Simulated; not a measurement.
# Slab bands of Pb(111), 15 layers

Aim: the slab bands of Pb(111), 15 layers, with their weight on the outer layers.

Program: an electronic-structure code. Level of theory: plane-wave DFT, PBE, built-in PAW, in the first sound run; inputs show where later runs differ. Results are calculated unless marked as measured.

## Step 1: Starting point

The cell holds 15 atoms: 15 Pb. Cell: a = 3.500 Å, b = 3.500 Å, c = 58.010 Å, α = 90.0°, β = 90.0°, γ = 60.0°. Vacuum lies along c.

## Step 2: Relaxation

The structure is relaxed first, because levels and dipoles at a surface follow the positions of the outer atoms.

Contents of input.yaml:

```yaml
crystal:
  lattice:
    - [3.5001785669, 0.0, 0.0]
    - [1.7500892834, 3.0312435567, 0.0]
    - [0.0, 0.0, 58.0103736548]
  atoms:
    - { symbol: Pb, position: [0.3333333333, 0.3333333333, 0.1551446652] }
    - { symbol: Pb, position: [0.6666666667, 0.6666666667, 0.204409713] }
    - { symbol: Pb, position: [0.0, 0.0, 0.2536747609] }
    - { symbol: Pb, position: [0.3333333333, 0.3333333333, 0.3029398087] }
    - { symbol: Pb, position: [0.6666666667, 0.6666666667, 0.3522048565] }
    - { symbol: Pb, position: [0.0, 0.0, 0.4014699043] }
    - { symbol: Pb, position: [0.3333333333, 0.3333333333, 0.4507349522] }
    - { symbol: Pb, position: [0.6666666667, 0.6666666667, 0.5] }
    - { symbol: Pb, position: [0.0, 0.0, 0.5492650478] }
    - { symbol: Pb, position: [0.3333333333, 0.3333333333, 0.5985300957] }
    - { symbol: Pb, position: [0.6666666667, 0.6666666667, 0.6477951435] }
    - { symbol: Pb, position: [0.0, 0.0, 0.6970601913] }
    - { symbol: Pb, position: [0.3333333333, 0.3333333333, 0.7463252391] }
    - { symbol: Pb, position: [0.6666666667, 0.6666666667, 0.795590287] }
    - { symbol: Pb, position: [0.0, 0.0, 0.8448553348] }
kpoints:
  mp_grid: { grid: [12, 12, 1] }
hamiltonian:
  xc: pbe
scf:
  occupations: { method: fermi_dirac, width: 0.1 }
  convergence: { dr2_threshold: 1.0e-08 }
efield:
  axis: 3
  dipole_correction: true
  ramp_position: 0.97
  ramp_width: 0.06
relax:
  f_tol: 0.01
  max_steps: 60
  constraints: [{ sites: [3, 4, 5, 6, 7, 8, 9, 10, 11] }]
output:
  write_potential: true
  write_density: true
  volumetric_format: npy
```

The run is started by

```bash
> dft run input.yaml --threads 4 --pin off --max-ram 12288MiB --backend cpu --events-out ev --progress --plain --runs-dir out
```

Numbers of over 12 decimals in the logs are rounded to 6 here.

The log of the run:

```text
Engine: dft, aarch64-unknown-linux-gnu
Pseudopotentials: kind: paw
Pseudopotential: Pb, paw, valence charge 14, recommended cutoff 420 eV (normal), Pb.paw
Functional definition: PBE
  parameter kappa = 0.804
  parameter beta = 0.066725
  exchange = pbe_x(kappa = kappa, mu = beta*pi^2/3)
  correlation = pbe_c(beta = beta)
Crystal: 15 atoms, lattice volume = 615.484 Å³
Basis set: ecut = 420 eV, 12007 PW (Γ), exchange–correlation on 48×48×800 points (8 copies of the dense FFT grid, shifted against one another)
Bands: 126, of which v1, the nominal top of the filled ones, is band 105 counted from 1 (104 counted from 0)
Symmetry: 6 space group operations
k-points: 19 of 144 (time reversal used)
Non-local potential: Pb, projectors of the file, l = 0: 2, l = 1: 2, l = 2: 2, l = 3: 2
PAW form: soft (Blöchl's): semilocal exchange-correlation on the pseudo side does not see the compensation charge
PAW one-centre angular grid: Pb, 590 points (default); XC on 64 Gauss nodes
Initial density: superposition of atomic densities (neutral atoms: chi_scale 0, normalization atom), corrected by the library's trained network
Initial wavefunctions: pseudopotential atomic-orbital guess
Functional: x = pbe(κ = 0.804, μ = 0.219515), c = pbe(β = 0.066725)
SCF iter   1: F=—  HF=-178595.802697 eV  |F-HF|=—  |Δ(HF+E_count)|=         —  Δρ=1.06e-3  dr2=1.09e0  ethr=1.77e-3  p=0.000 e·Å  D=7.40e-14 V/Å  ΔV_dip=-0.00 eV  dr2_dipole=4.47e-8  V_vac-E_F(+/−)=3.76/3.76 eV  ⟨swp⟩=7.4  Hψ=10037  notcnv=0  defer=2
efield: sawtooth ramp at fractional position 0.9700 (set: `efield.ramp_position`, or a place that a band, a saddle search or an elastic batch's reference lends), width 0.0600; the density the first Hamiltonian is built on has a dipole p = 0.000 e·Å; the dipole correction subtracts the counter field D = 7.40e-14 V/Å, which shifts the + side's vacuum level by -0.00 eV against the − side's; the planar-averaged density in the ramp window peaks in size at 3.0e-5 e/Å³
preconditioner: auto → LDOS  [metal: Δε(μ)=0.016 eV  Ē_g=15.949 eV  σ=0.100 eV  W_gap=0.04  n_scr=144 (ndim 8)  ℏωp=21.7 eV  f_vac=0.248  D(μ)=8.80/eV (n_scr^D=28)  β→1.0]
SCF iter   2: F=—  HF=-178595.795654 eV  |F-HF|=—  |Δ(HF+E_count)|=   7.04e-3  Δρ=3.84e-4  dr2=1.65e-3  ethr=5.20e-4  p=0.000 e·Å  D=7.54e-7 V/Å  ΔV_dip=-0.00 eV  dr2_dipole=3.09e-8  V_vac-E_F(+/−)=3.72/3.72 eV  ⟨swp⟩=1.5  Hψ=2806  notcnv=0  defer=30
SCF iter   3: F=—  HF=-178595.794953 eV  |F-HF|=—  |Δ(HF+E_count)|=   7.01e-4  Δρ=3.16e-4  dr2=1.65e-3  ethr=7.84e-7  p=0.000 e·Å  D=3.18e-7 V/Å  ΔV_dip=-0.00 eV  dr2_dipole=7.22e-9  V_vac-E_F(+/−)=3.74/3.74 eV  ⟨swp⟩=3.2  Hψ=5086  notcnv=0  defer=30
SCF iter   4: F=—  HF=-178595.794684 eV  |F-HF|=—  |Δ(HF+E_count)|=   2.69e-4  Δρ=4.37e-5  dr2=2.50e-5  ethr=7.84e-7  p=0.000 e·Å  D=3.59e-7 V/Å  ΔV_dip=-0.00 eV  dr2_dipole=2.38e-9  V_vac-E_F(+/−)=3.74/3.74 eV  ⟨swp⟩=2.3  Hψ=4145  notcnv=0  defer=30
SCF iter   5: F=—  HF=-178595.794641 eV  |F-HF|=—  |Δ(HF+E_count)|=   4.32e-5  Δρ=1.30e-5  dr2=1.75e-6  ethr=1.19e-8  p=0.000 e·Å  D=1.83e-8 V/Å  ΔV_dip=-0.00 eV  dr2_dipole=6.79e-11  V_vac-E_F(+/−)=3.74/3.74 eV  ⟨swp⟩=2.1  Hψ=4322  notcnv=0  defer=30
SCF iter   6: F=—  HF=-178595.794557 eV  |F-HF|=—  |Δ(HF+E_count)|=   8.35e-5  Δρ=3.51e-6  dr2=1.61e-7  ethr=8.34e-10  p=-0.000 e·Å  D=-2.13e-8 V/Å  ΔV_dip=0.00 eV  dr2_dipole=2.67e-13  V_vac-E_F(+/−)=3.74/3.74 eV  ⟨swp⟩=2.0  Hψ=4379  notcnv=0  defer=31
SCF iter   7: F=—  HF=-178595.794557 eV  |F-HF|=—  |Δ(HF+E_count)|=   3.70e-8  Δρ=9.48e-7  dr2=1.45e-8  ethr=7.67e-11  p=-0.000 e·Å  D=-2.79e-9 V/Å  ΔV_dip=0.00 eV  dr2_dipole=1.32e-12  V_vac-E_F(+/−)=3.74/3.74 eV  ⟨swp⟩=2.0  Hψ=4236  notcnv=0  defer=31
SCF iter   8: F=-178595.794557 eV  HF=-178595.794557 eV  |F-HF|=3.49e-10  |Δ(HF+E_count)|=   5.97e-9  Δρ=2.98e-7  dr2=1.28e-9  ethr=4.76e-12  p=0.000 e·Å  D=1.62e-9 V/Å  ΔV_dip=-0.00 eV  dr2_dipole=1.01e-13  V_vac-E_F(+/−)=3.74/3.74 eV  ⟨swp⟩=8.8  Hψ=15841  notcnv=0
SCF 1 converged in 8 iterations: F = -178595.794557 eV  dr2 = 1.28e-9
  greatest PAW one-centre occupation: 0.979 electrons in one spin orbital (limit 2), on the Pb atom at site 0 (counted from 0), in its partial waves of l = 2
relax step   1: F+E_penalty+E_count = -178595.79455710 eV  Δ(F+E_penalty+E_count) = +0.000e0 eV  max|allowed force component| = 2.360e-1 eV/Å  Δτ_max = 0.0000 Å  (8 SCF iters, accepted)
Initial density: handed on by an earlier stage of this run
Initial wavefunctions: those handed on with the density
iter 1 solved again at ethr=4.33e-5 eV; its pass at ethr=3.10e-3 eV (dr2=9.09e-2 eV) is discarded
SCF iter   1: F=—  HF=-178595.845427 eV  |F-HF|=—  |Δ(HF+E_count)|=         —  Δρ=1.52e-3  dr2=9.15e-2  ethr=4.33e-5  p=0.000 e·Å  D=1.62e-9 V/Å  ΔV_dip=-0.00 eV  dr2_dipole=1.28e-12  V_vac-E_F(+/−)=3.74/3.74 eV  ⟨swp⟩=1.2  Hψ=9131  notcnv=0  defer=20
efield: sawtooth ramp at fractional position 0.9700 (set: `efield.ramp_position`, or a place that a band, a saddle search or an elastic batch's reference lends), width 0.0600; the density the first Hamiltonian is built on has a dipole p = 0.000 e·Å; the dipole correction subtracts the counter field D = 1.62e-9 V/Å, which shifts the + side's vacuum level by -0.00 eV against the − side's; the planar-averaged density in the ramp window peaks in size at 6.2e-7 e/Å³
preconditioner: auto → LDOS  [metal: Δε(μ)=0.008 eV  Ē_g=15.931 eV  σ=0.100 eV  W_gap=0.02  n_scr=144 (ndim 8)  ℏωp=21.7 eV  f_vac=0.243  D(μ)=8.59/eV (n_scr^D=28)  β→1.0]
SCF iter   2: F=—  HF=-178595.841495 eV  |F-HF|=—  |Δ(HF+E_count)|=   3.93e-3  Δρ=5.92e-4  dr2=1.38e-2  ethr=4.33e-5  p=0.000 e·Å  D=7.84e-8 V/Å  ΔV_dip=-0.00 eV  dr2_dipole=1.99e-12  V_vac-E_F(+/−)=3.77/3.77 eV  ⟨swp⟩=1.6  Hψ=2471  notcnv=0  defer=20
SCF iter   3: F=—  HF=-178595.841431 eV  |F-HF|=—  |Δ(HF+E_count)|=   6.34e-5  Δρ=4.49e-4  dr2=2.17e-3  ethr=6.58e-6  p=-0.000 e·Å  D=-1.42e-7 V/Å  ΔV_dip=0.00 eV  dr2_dipole=3.38e-11  V_vac-E_F(+/−)=3.75/3.75 eV  ⟨swp⟩=2.1  Hψ=4241  notcnv=0  defer=20
SCF iter   4: F=—  HF=-178595.840883 eV  |F-HF|=—  |Δ(HF+E_count)|=   5.48e-4  Δρ=6.05e-5  dr2=6.09e-5  ethr=1.03e-6  p=-0.000 e·Å  D=-3.22e-8 V/Å  ΔV_dip=0.00 eV  dr2_dipole=5.18e-12  V_vac-E_F(+/−)=3.75/3.75 eV  ⟨swp⟩=2.2  Hψ=4258  notcnv=0  defer=20
SCF iter   5: F=—  HF=-178595.840830 eV  |F-HF|=—  |Δ(HF+E_count)|=   5.24e-5  Δρ=1.54e-5  dr2=2.93e-6  ethr=2.90e-8  p=-0.000 e·Å  D=-1.79e-8 V/Å  ΔV_dip=0.00 eV  dr2_dipole=6.72e-12  V_vac-E_F(+/−)=3.75/3.75 eV  ⟨swp⟩=2.1  Hψ=4159  notcnv=0  defer=20
[...]
SCF iter   7: F=—  HF=-178595.844818 eV  |F-HF|=—  |Δ(HF+E_count)|=   3.25e-8  Δρ=1.01e-6  dr2=1.55e-7  ethr=5.02e-10  p=0.000 e·Å  D=6.14e-9 V/Å  ΔV_dip=-0.00 eV  dr2_dipole=3.12e-13  V_vac-E_F(+/−)=3.74/3.74 eV  ⟨swp⟩=1.8  Hψ=2621  notcnv=0  defer=47
SCF iter   8: F=—  HF=-178595.844818 eV  |F-HF|=—  |Δ(HF+E_count)|=  6.98e-10  Δρ=3.69e-7  dr2=3.27e-8  ethr=7.39e-11  p=0.000 e·Å  D=3.55e-9 V/Å  ΔV_dip=-0.00 eV  dr2_dipole=2.90e-12  V_vac-E_F(+/−)=3.74/3.74 eV  ⟨swp⟩=1.8  Hψ=2863  notcnv=0  defer=46
SCF iter   9: F=-178595.844818 eV  HF=-178595.844818 eV  |F-HF|=7.57e-10  |Δ(HF+E_count)|=  8.73e-11  Δρ=5.61e-8  dr2=4.75e-10  ethr=4.76e-12  p=0.000 e·Å  D=5.68e-10 V/Å  ΔV_dip=-0.00 eV  dr2_dipole=1.22e-14  V_vac-E_F(+/−)=3.74/3.74 eV  ⟨swp⟩=8.2  Hψ=15067  notcnv=0
SCF 3 converged in 9 iterations: F = -178595.844818 eV  dr2 = 4.75e-10
  greatest PAW one-centre occupation: 0.978 electrons in one spin orbital (limit 2), on the Pb atom at site 0 (counted from 0), in its partial waves of l = 2
relax step   3: F+E_penalty+E_count = -178595.84481834 eV  Δ(F+E_penalty+E_count) = -4.071e-3 eV  max|allowed force component| = 8.261e-3 eV/Å  Δτ_max = 0.0708 Å  (9 SCF iters, accepted)
SCF iter   1: F=—  HF=-178595.845052 eV  |F-HF|=—  |Δ(HF+E_count)|=         —  Δρ=1.00e-4  dr2=2.62e-4  ethr=2.16e-6  p=0.000 e·Å  D=5.68e-10 V/Å  ΔV_dip=-0.00 eV  dr2_dipole=1.61e-12  V_vac-E_F(+/−)=3.74/3.74 eV  ⟨swp⟩=4.3  Hψ=4982  notcnv=0  defer=75
efield: sawtooth ramp at fractional position 0.9700 (set: `efield.ramp_position`, or a place that a band, a saddle search or an elastic batch's reference lends), width 0.0600; the density the first Hamiltonian is built on has a dipole p = 0.000 e·Å; the dipole correction subtracts the counter field D = 5.68e-10 V/Å, which shifts the + side's vacuum level by -0.00 eV against the − side's; the planar-averaged density in the ramp window peaks in size at 7.5e-7 e/Å³
preconditioner: auto → LDOS  [metal: Δε(μ)=0.009 eV  Ē_g=15.930 eV  σ=0.100 eV  W_gap=0.02  n_scr=144 (ndim 8)  ℏωp=21.7 eV  f_vac=0.240  D(μ)=8.52/eV (n_scr^D=28)  β→1.0]
SCF iter   2: F=—  HF=-178595.845039 eV  |F-HF|=—  |Δ(HF+E_count)|=   1.33e-5  Δρ=3.35e-5  dr2=7.18e-5  ethr=1.25e-7  p=-0.000 e·Å  D=-1.01e-8 V/Å  ΔV_dip=0.00 eV  dr2_dipole=7.52e-12  V_vac-E_F(+/−)=3.74/3.74 eV  ⟨swp⟩=1.3  Hψ=2862  notcnv=0  defer=75
SCF iter   3: F=—  HF=-178595.844997 eV  |F-HF|=—  |Δ(HF+E_count)|=   4.15e-5  Δρ=1.91e-5  dr2=3.44e-6  ethr=3.42e-8  p=-0.000 e·Å  D=-7.39e-9 V/Å  ΔV_dip=0.00 eV  dr2_dipole=1.11e-11  V_vac-E_F(+/−)=3.74/3.74 eV  ⟨swp⟩=2.1  Hψ=3479  notcnv=0  defer=75
SCF iter   4: F=—  HF=-178595.844912 eV  |F-HF|=—  |Δ(HF+E_count)|=   8.54e-5  Δρ=5.79e-6  dr2=5.78e-7  ethr=1.64e-9  p=0.000 e·Å  D=1.32e-9 V/Å  ΔV_dip=-0.00 eV  dr2_dipole=1.74e-12  V_vac-E_F(+/−)=3.74/3.74 eV  ⟨swp⟩=2.2  Hψ=4280  notcnv=0  defer=75
SCF iter   5: F=—  HF=-178595.844912 eV  |F-HF|=—  |Δ(HF+E_count)|=   3.98e-8  Δρ=1.80e-6  dr2=6.58e-8  ethr=2.75e-10  p=0.000 e·Å  D=2.86e-9 V/Å  ΔV_dip=-0.00 eV  dr2_dipole=3.48e-12  V_vac-E_F(+/−)=3.74/3.74 eV  ⟨swp⟩=2.0  Hψ=3820  notcnv=0  defer=75
SCF iter   6: F=-178595.844912 eV  HF=-178595.844912 eV  |F-HF|=4.95e-10  |Δ(HF+E_count)|=   4.57e-9  Δρ=3.55e-7  dr2=1.49e-9  ethr=4.76e-12  p=-0.000 e·Å  D=-2.17e-9 V/Å  ΔV_dip=0.00 eV  dr2_dipole=4.21e-13  V_vac-E_F(+/−)=3.74/3.74 eV  ⟨swp⟩=9.0  Hψ=16616  notcnv=0
SCF 4 converged in 6 iterations: F = -178595.844912 eV  dr2 = 1.49e-9
relax step   4: F+E_penalty+E_count = -178595.84491152 eV  Δ(F+E_penalty+E_count) = -9.319e-5 eV  max|allowed force component| = 8.020e-4 eV/Å  Δτ_max = 0.0112 Å  (6 SCF iters, accepted)
NSCF: frozen V_eff on 19 k-points
the band table was solved once a step of the walk had ended and its energy, with any forces and stress, was formed, with the checks that follow a solve (10420 applications of the Hamiltonian). They found nothing against the state; the energy, forces and stress were not computed again (output.eigenvalues in the input reference)
SCF converged after 6 iterations
Free energy (F): -178595.844912 eV
Harris-Foulkes:  -178595.844912 eV  (|F-HF|=4.95e-10)
Internal energy: -178595.567327 eV  (E = F + TS)
E sigma→0 (E₀):  -178595.706119 eV
Entropy (-TS):   -0.277585 eV (-18.506 meV/atom)
Fermi energy:    7.155113 eV
Dipole field:    D = -0.000000 V/Å  (p = -0.000002 e·Å, saw-weighted, corrected)
Work function:   Φ+ = 3.7429 eV   Φ− = 3.7428 eV
Levels:          The Fermi level and band energies are counted from a zero that moves with the ramp; work functions are not
--- Per-component energies (eV) ---
  E_band       = -1353.721511
  E_kinetic    = 4332.573996
  E_local      = -252152.165436  (includes V_loc(G=0)·N_el)
  E_nonlocal   = 5242.967906
  E_hartree    = 124114.485299
  E_xc         = -3311.249141
  E_vxc        = -1986.700193  (∫ρ·V_xc dr)
  E_paw        = -156082.315042  (= ΣΔE_a)
  E_vpaw       = -5019.364548  (= ΣTr[D̂ρ^β])
  E_aug_tail   = 0.000731  (compensation charges beyond the density's cutoff)
  E_efield     = 0.000000  (sawtooth field / dipole correction)
  E_vefield    = 0.000000  (∫n·V_field dr)
  E_ewald      = 99260.134360
  E_smearing   = -0.277585  (= −TS)
  E_closure    = 0.000000  (closes the sum)
  Σ components = -178595.844912   (vs F -178595.844912, Δ=0.00e0)
--- Forces (eV/Å), atoms counted from 1 ---
  atom   1  Pb     0.00000000    -0.00000000     0.00019566
  atom   2  Pb    -0.00000000     0.00000000    -0.00080196
  atom   3  Pb     0.00000000    -0.00000000     0.00064818
  atom   4  Pb    -0.00000000    -0.00000000    -0.17241270
  atom   5  Pb    -0.00000000     0.00000000     0.01310231
  atom   6  Pb     0.00000000    -0.00000000    -0.02174786
  atom   7  Pb     0.00000000     0.00000000     0.01372669
  atom   8  Pb     0.00000000    -0.00000000     0.00000009
  atom   9  Pb     0.00000000    -0.00000000    -0.01372672
  atom  10  Pb    -0.00000000     0.00000000     0.02174781
  atom  11  Pb     0.00000000    -0.00000000    -0.01310230
  atom  12  Pb     0.00000000     0.00000000     0.17241259
  atom  13  Pb    -0.00000000     0.00000000    -0.00064798
  atom  14  Pb     0.00000000    -0.00000000     0.00080189
  atom  15  Pb    -0.00000000     0.00000000    -0.00019573
  max |Σ_I F_I| component: 3.12e-8 eV/Å
--- Band table (eV; the first three rows and the last of 19) ---
  k-point 0: bands = [... 101 lower, 10.4110, 10.9231, 11.0578, 11.8840, 11.9535, 12.7361, 12.7361, 12.8238, ... 17 higher]
  k-point 1: bands = [... 101 lower, 10.4770, 10.9715, 11.1111, 11.3952, 11.4924, 11.6157, 11.7069, 11.8056, ... 17 higher]
  k-point 2: bands = [... 101 lower, 9.3292, 9.4447, 9.5216, 9.6278, 9.8332, 9.9615, 10.1339, 10.3889, ... 17 higher]
  k-point 18: bands = [... 101 lower, 5.1131, 5.2457, 5.2457, 5.4703, 5.6596, 5.7643, 5.7643, 6.0297, ... 17 higher]
--- Relaxed structure (4 steps of the walk, 4 accepted, 0 SCFs on fresh bases) ---
  F+E_penalty+E_count = -178595.84491152 eV   max|allowed force component| = 8.020e-4 eV/Å
  atoms:
    - { symbol: Pb, position: [0.333333, 0.333333, 0.151140] }
    - { symbol: Pb, position: [0.666667, 0.666667, 0.199681] }
    - { symbol: Pb, position: [-3.5643975122620745e-18, 0, 0.251738] }
    - { symbol: Pb, position: [0.333333, 0.333333, 0.3029398087] }
    - { symbol: Pb, position: [0.666667, 0.666667, 0.3522048565] }
    - { symbol: Pb, position: [0.0, 0.0, 0.401470] }
    - { symbol: Pb, position: [0.333333, 0.333333, 0.450735] }
    - { symbol: Pb, position: [0.666667, 0.666667, 0.5] }
    - { symbol: Pb, position: [0.0, 0.0, 0.5492650478] }
    - { symbol: Pb, position: [0.333333, 0.333333, 0.5985300957] }
    - { symbol: Pb, position: [0.666667, 0.666667, 0.647795] }
    - { symbol: Pb, position: [0.0, 0.0, 0.6970601913] }
    - { symbol: Pb, position: [0.333333, 0.333333, 0.748262] }
    - { symbol: Pb, position: [0.666667, 0.666667, 0.800319] }
    - { symbol: Pb, position: [7.36914388853993e-18, 0, 0.848860] }
```

It took 3.4 min on 4 threads of Arm Neoverse V1, shared host; peak memory 2.2 GiB.

The steps of the relaxation:

```csv
step,energy less that of the first step (eV),largest force component (eV/Å)
1,0.0000,0.2360
2,-0.0462,0.0567
3,-0.0503,0.0083
4,-0.0504,0.0008
```

Forces are held to the 6 operations that the run works with; a distortion that breaks them can't arise in this run.

The atoms that moved most (Å):

```csv
atom,dx,dy,dz,length
Pb2,0.000,0.000,-0.274,0.274
Pb14,0.000,0.000,0.274,0.274
Pb15,0.000,0.000,0.232,0.232
Pb1,0.000,0.000,-0.232,0.232
Pb3,0.000,0.000,-0.112,0.112
Pb13,0.000,0.000,0.112,0.112
```

Final coordinates:

```cif
data_structure
_symmetry_space_group_name_H-M 'P 1'
_symmetry_Int_Tables_number 1
_cell_length_a 3.5002
_cell_length_b 3.5002
_cell_length_c 58.0104
_cell_angle_alpha 90.000
_cell_angle_beta 90.000
_cell_angle_gamma 60.000
_cell_volume 615.48
loop_
_atom_site_label
_atom_site_type_symbol
_atom_site_fract_x
_atom_site_fract_y
_atom_site_fract_z
_atom_site_occupancy
Pb1 Pb 0.33333 0.33333 0.15114 1
Pb2 Pb 0.66667 0.66667 0.19968 1
Pb3 Pb 0.00000 0.00000 0.25174 1
Pb4 Pb 0.33333 0.33333 0.30294 1
Pb5 Pb 0.66667 0.66667 0.35220 1
Pb6 Pb 0.00000 0.00000 0.40147 1
Pb7 Pb 0.33333 0.33333 0.45073 1
Pb8 Pb 0.66667 0.66667 0.50000 1
Pb9 Pb 0.00000 0.00000 0.54927 1
Pb10 Pb 0.33333 0.33333 0.59853 1
Pb11 Pb 0.66667 0.66667 0.64780 1
Pb12 Pb 0.00000 0.00000 0.69706 1
Pb13 Pb 0.33333 0.33333 0.74826 1
Pb14 Pb 0.66667 0.66667 0.80032 1
Pb15 Pb 0.00000 0.00000 0.84886 1
```

This step gave:

| Quantity | Value |
| --- | --- |
| energy at zero smearing | -178595.7061 eV |
| work function, upper face | 3.743 eV |

The relaxation took 4 steps and lowered the energy by 0.050 eV; the largest force on the free atoms ends at 8.0e-4 eV/Å.

The work function of the upper face is 3.74 eV.

[end of part 1 of 3]

[Logs are printed without paths, hosts, clocks, repeated set-up lines and the standing remarks that a program may print on its own settings, such as how far it seeks lower states.]

[Hosts, paths, dates, database ids (printed as entryN), source tags and the programs' standing remarks are cut or masked in the printed files.]

[Maps of the electrostatic potential energy from the program leave out the sawtooth potential of an applied field or a dipole correction, so their vacuum need not be flat; planar profiles and work functions include it.]
